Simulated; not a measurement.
Computed results, one entry a study.

CdNi2P2, from a guessed structure to a relaxed one. The structure is trigonal, space group P-3m1 (No. 164). The conventional cell has a = 3.845 Å, b = 3.845 Å, c = 6.115 Å, α = 90.00°, β = 90.00°, γ = 120.00°. Cd has 6 P at 2.83 Å and 6 Ni at 3.10 Å nearest. Nearest to Ni lie 4 P at 2.20 to 2.26 Å and 3 Ni at 2.86 Å and 3 Cd at 3.10 Å. Nearest to P lie 4 Ni at 2.20 to 2.26 Å and 3 Cd at 2.83 Å. Farther neighbours are not listed. The calculation used DFT, PBE, plane-wave PAW, files of the set soft_1, scalar-relativistic, ferromagnetic start, cell and ions relaxed at zero pressure; PAW set soft_1, with cutoff 420 eV, 8×8×4 k-mesh, Fermi-Dirac occupations, smearing width 0.05 eV, collinear spin, PAW set soft 1, starting moments 0 1 1 0 0 μB. The space group, relaxed is P-3m1 and the conventional cell is a = 3.845, b = 3.845, c = 6.115 Å; α = 90.0°, β = 90.0°, γ = 120.0°. The volume per atom is 15.66 Å³ (guess 14.66) and the total moment is 0.00 μB in the cell of 5 atoms. It took 1 run, 28 s in all on 4 threads of AMD EPYC 9B14 (Zen 4), shared host (the runs of this entry). CdNi2P2 relaxes to P-3m1 with a = 3.845, b = 3.845 and c = 6.115 Å. The guessed volume was 6 % too small. The program's warnings: seeded moment not kept.

[Hosts, paths, dates, database ids (printed as entryN), source tags and the programs' standing remarks are cut or masked in the printed files.]
